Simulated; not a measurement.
# 1T-TiSe2 bilayer (AA) in a perpendicular field, part 4 of 4

Wanted: the out-of-plane response of the 1T-TiSe2 bilayer (AA). A positive field points along +c.

Plane-wave DFT, LDA, built-in PAW (the session's first sound run).

So far, work function, upper face (eV): step 3 (single point, field 0, start network, LDA) 5.54; step 12 (PBE spin-orbit, k-mesh 12×12×1, other threshold) 5.26.

## 14. The same run with other settings

This step: plane-wave DFT, LDA, built-in PAW.

A run with a changed input: it repeats the earlier run at 0.1 V/Å with scf.occupations.method from fermi_dirac to methfessel_paxton and scf.occupations.width from 0.02585 to 0.05.

Input file input.yaml:

```yaml
crystal:
  lattice:
    - [3.4283135551, 0.0, 0.0]
    - [-1.7141567775, 2.9690066308, 0.0]
    - [0.0, 0.0, 26.9487737475]
  atoms:
    - { symbol: Se, position: [0.6666666667, 0.3333333333, 0.3339669584] }
    - { symbol: Ti, position: [0.0, 0.0, 0.3915085605] }
    - { symbol: Se, position: [0.3333333333, 0.6666666667, 0.448621101] }
    - { symbol: Se, position: [0.6666666667, 0.3333333333, 0.551378899] }
    - { symbol: Ti, position: [0.0, 0.0, 0.6084914395] }
    - { symbol: Se, position: [0.3333333333, 0.6666666667, 0.6660330416] }
kpoints:
  mp_grid: { grid: [18, 18, 1] }
  band_path:
    path: [[0, 0, 0], [0.5, 0, 0], [0.33333333, 0.33333333, 0], [0, 0, 0]]
    npoints: 16
hamiltonian:
  xc: lda
scf:
  occupations: { method: methfessel_paxton, width: 0.05 }
  convergence: { dr2_threshold: 1.0e-10 }
efield:
  axis: 3
  dipole_correction: true
  ramp_position: 0.9592
  ramp_width: 0.0816
  amplitude: 0.1
output:
  write_potential: true
  write_density: true
  volumetric_format: npy
```

Run with:

```console
dft run input.yaml --threads 4 --pin off --max-ram 12288MiB --backend cpu --events-out ev --progress --plain --runs-dir out
```

Numbers of over 12 decimals in the logs are rounded to 6 here.

Output:

```text
[...]
Crystal: 6 atoms, lattice volume = 274.303 Å³
Basis set: ecut = 420 eV, 5359 PW (Γ)
Bands: 53, of which v1, the nominal top of the filled ones, is band 44 counted from 1 (43 counted from 0)
Symmetry: 6 space group operations
k-points: 37 of 324 (time reversal used)
[...]
SCF iter   1: F=—  HF=-26441.490563 eV  |F-HF|=—  |Δ(HF+E_count)|=         —  Δρ=3.05e-2  dr2=3.40e0  ethr=3.10e-3  p=0.064 e·Å  D=4.21e-2 V/Å  ΔV_dip=-1.13 eV  dr2_dipole=2.67e-4  V_vac-E_F(+/−)=7.63/6.35 eV  ⟨swp⟩=9.2  Hψ=7851  notcnv=0  defer=3
[...]
SCF iter  11: F=-26440.394129 eV  HF=-26440.394129 eV  |F-HF|=1.16e-10  |Δ(HF+E_count)|=  6.91e-11  S|Δr|=    0.00e0  Δρ=6.40e-8  dr2=1.97e-11  ethr=1.00e-12  p=0.063 e·Å  D=4.13e-2 V/Å  ΔV_dip=-1.11 eV  dr2_dipole=3.65e-13  V_vac-E_F(+/−)=6.15/4.85 eV  ⟨swp⟩=11.2  Hψ=6476  notcnv=0
SCF 1 converged in 11 iterations: F = -26440.394129 eV  dr2 = 1.97e-11
[...]
SCF converged after 11 iterations
Stability not checked: this state was not tested for a lower state beside it, because cold or Methfessel-Paxton smearing, or corrected tetrahedra, fill the levels in a way that the test cannot read (fill_not_monotonic; see scf.lower_state_search)
Free energy (F): -26440.394129 eV
[...]
Internal energy: -26440.393750 eV  (E = F + TS)
E sigma→0 (E₀):  -26440.394034 eV
Entropy (-TS):   -0.000379 eV (-0.063 meV/atom)
Fermi energy:    1.501591 eV
Dipole field:    D = 0.041295 V/Å  (p = 0.062598 e·Å, saw-weighted, corrected)
Work function:   not extracted (applied field tilts the vacuum); planar V_es + V_field profile in the machine report
[...]
--- Band table (eV; the first three rows and the last of 37) ---
  k-point 0: bands = [... 40 lower, 2.0321, 2.0321, 2.0459, 2.0459, 2.1130, 2.1130, 2.1717, 2.2718, ... 5 higher]
  k-point 1: bands = [... 40 lower, 1.4972, 1.6125, 1.6764, 1.7673, 2.1161, 2.2279, 2.4456, 2.5206, ... 5 higher]
  k-point 2: bands = [... 40 lower, 0.8485, 1.0088, 1.2972, 1.4141, 2.0613, 2.1890, 2.7066, 2.7505, ... 5 higher]
  k-point 36: bands = [... 40 lower, -1.0173, -1.0105, -0.7269, -0.7124, 2.8281, 2.8366, 2.9366, 2.9390, ... 5 higher]
```

It took 28 s on 4 threads of Arm Neoverse V1, shared host; peak memory 0.93 GiB; 1.9 min of CPU time.

This step gave:

| Item | Value |
| --- | --- |
| energy at zero smearing | -26440.3940 eV |
| dipole along the normal | 0.06260 e·Å |

Electronic bands along the path, in eV, zero at the Fermi level:

```tsv
point	band 41	band 42	band 43	band 44	band 45	band 46	band 47	band 48
Γ	0.53	0.53	0.54	0.54	0.61	0.61	0.67	0.77
halfway	-1.44	-0.89	-0.79	-0.73	0.21	0.36	1.50	1.58
M	-2.28	-1.53	-1.09	-0.83	-0.20	-0.01	1.58	1.59
halfway	-2.42	-2.19	-2.12	-1.79	0.63	0.87	1.62	1.65
K	-2.52	-2.51	-2.23	-2.21	1.33	1.33	1.44	1.44
halfway	-1.86	-1.84	-1.24	-0.92	0.65	0.78	1.26	1.46
Γ	0.53	0.53	0.54	0.54	0.61	0.61	0.67	0.77
```

```tsv
quantity	this run	earlier run	difference
dipole along the normal (e·Å)	0.06260	0.06263	-2.7e-5
```

The dipole moves by under 0.5 % or 5e-5 e·Å.

Of the bands kept, 6 cross the Fermi level on this path.

## 15. A changed input: hamiltonian.xc = "rpbe" and basis.ecutrho_ratio = 8

This step: plane-wave DFT, LDA, built-in PAW, but for the change named below.

Another changed input: it repeats the earlier run at 0.1 V/Å with hamiltonian.xc from lda to rpbe and basis.ecutrho_ratio to 8.

Changes to input.yaml since step 14:

```diff
@@ -18,5 +18,5 @@
 hamiltonian:
-  xc: lda
+  xc: rpbe
 scf:
-  occupations: { method: methfessel_paxton, width: 0.05 }
+  occupations: { method: fermi_dirac, width: 0.02585 }
   convergence: { dr2_threshold: 1.0e-10 }
@@ -32 +32,3 @@
   volumetric_format: npy
+basis:
+  ecutrho_ratio: 8
```

Output:

```text
[...]
Crystal: 6 atoms, lattice volume = 274.303 Å³
Basis set: ecut = 420 eV, 5359 PW (Γ)
Bands: 53, of which v1, the nominal top of the filled ones, is band 44 counted from 1 (43 counted from 0)
Symmetry: 6 space group operations
k-points: 37 of 324 (time reversal used)
[...]
SCF iter   1: F=—  HF=-26915.645891 eV  |F-HF|=—  |Δ(HF+E_count)|=         —  Δρ=2.96e-2  dr2=3.17e0  ethr=3.10e-3  p=0.064 e·Å  D=4.20e-2 V/Å  ΔV_dip=-1.13 eV  dr2_dipole=2.80e-4  V_vac-E_F(+/−)=7.20/5.92 eV  ⟨swp⟩=8.7  Hψ=7711  notcnv=0
[...]
SCF iter  12: F=-26914.851143 eV  HF=-26914.851143 eV  |F-HF|=1.46e-11  |Δ(HF+E_count)|=  9.09e-11  Δρ=6.69e-8  dr2=1.08e-11  ethr=1.00e-12  p=0.063 e·Å  D=4.13e-2 V/Å  ΔV_dip=-1.11 eV  dr2_dipole=7.36e-16  V_vac-E_F(+/−)=5.76/4.47 eV  ⟨swp⟩=10.7  Hψ=5941  notcnv=0
SCF 1 converged in 12 iterations: F = -26914.851143 eV  dr2 = 1.08e-11
[...]
SCF converged after 12 iterations
Free energy (F): -26914.851143 eV
[...]
Internal energy: -26914.847153 eV  (E = F + TS)
E sigma→0 (E₀):  -26914.849148 eV
Entropy (-TS):   -0.003989 eV (-0.665 meV/atom)
Fermi energy:    1.912413 eV
Dipole field:    D = 0.041282 V/Å  (p = 0.062579 e·Å, saw-weighted, corrected)
Work function:   not extracted (applied field tilts the vacuum); planar V_es + V_field profile in the machine report
[...]
--- Band table (eV; the first three rows and the last of 37) ---
  k-point 0: bands = [... 40 lower, 2.4588, 2.4588, 2.4602, 2.4602, 2.4742, 2.4742, 2.6176, 2.6176, ... 5 higher]
  k-point 1: bands = [... 40 lower, 1.8780, 1.9978, 2.0620, 2.1601, 2.5547, 2.6437, 2.8365, 2.9141, ... 5 higher]
  k-point 2: bands = [... 40 lower, 1.2291, 1.3677, 1.6787, 1.7990, 2.4996, 2.6148, 3.1377, 3.1503, ... 5 higher]
  k-point 36: bands = [... 40 lower, -0.6783, -0.6703, -0.3952, -0.3815, 3.2887, 3.2965, 3.3791, 3.3810, ... 5 higher]
```

Elapsed: 30 s, on 4 threads; peak memory 1.1 GiB.

This step gave:

| Property | Result |
| --- | --- |
| energy at zero smearing | -26914.8491 eV |
| dipole along the normal | 0.06258 e·Å |

The electronic bands at the labelled points (eV, zero at the Fermi level):

```tsv
point	band 41	band 42	band 43	band 44	band 45	band 46	band 47	band 48
Γ	0.55	0.55	0.55	0.55	0.56	0.56	0.71	0.71
halfway	-1.50	-0.93	-0.86	-0.77	0.24	0.38	1.55	1.59
M	-2.34	-1.61	-1.16	-0.90	-0.18	0.00	1.60	1.61
halfway	-2.48	-2.25	-2.20	-1.87	0.65	0.88	1.64	1.67
K	-2.59	-2.58	-2.31	-2.29	1.38	1.38	1.47	1.47
halfway	-1.90	-1.89	-1.31	-0.98	0.69	0.81	1.28	1.47
Γ	0.55	0.55	0.55	0.55	0.56	0.56	0.71	0.71
```

```tsv
quantity	this run	earlier run	difference
dipole along the normal (e·Å)	0.06258	0.06263	-4.7e-5
```

The dipole moves by under 0.5 % or 5e-5 e·Å. The run took 12 SCF cycles against 11.

Of the bands kept, 5 cross the Fermi level on this path.

## 16. Outcome

```yaml
gap_without_field: none
work_function_upper_face: 5.54 eV
equivalent_conductor_thickness_atoms_held: 11.1 Å
equivalent_conductor_thickness_atoms_relaxed: 11.2 Å
```

What this shows: The induced dipole equals that of a perfect conductor 11.13 Å thick, while the outer atoms lie 8.95 Å apart. Letting the atoms follow the field adds 0.05 Å to the equivalent conductor thickness: the ionic part of the response. There is no gap over 0.03 eV, with or without the field. The main runs have no spin polarisation; a magnetic state could lie lower and would change these results. The field series itself is without spin-orbit coupling.

[Logs are printed without paths, hosts, clocks, repeated set-up lines and the standing remarks that a program may print on its own settings, such as how far it seeks lower states.]

[Hosts, paths, dates, database ids (printed as entryN), source tags and the programs' standing remarks are cut or masked in the printed files.]

[Maps of the electrostatic potential energy from the program leave out the sawtooth potential of an applied field or a dipole correction, so their vacuum need not be flat; planar profiles and work functions include it.]
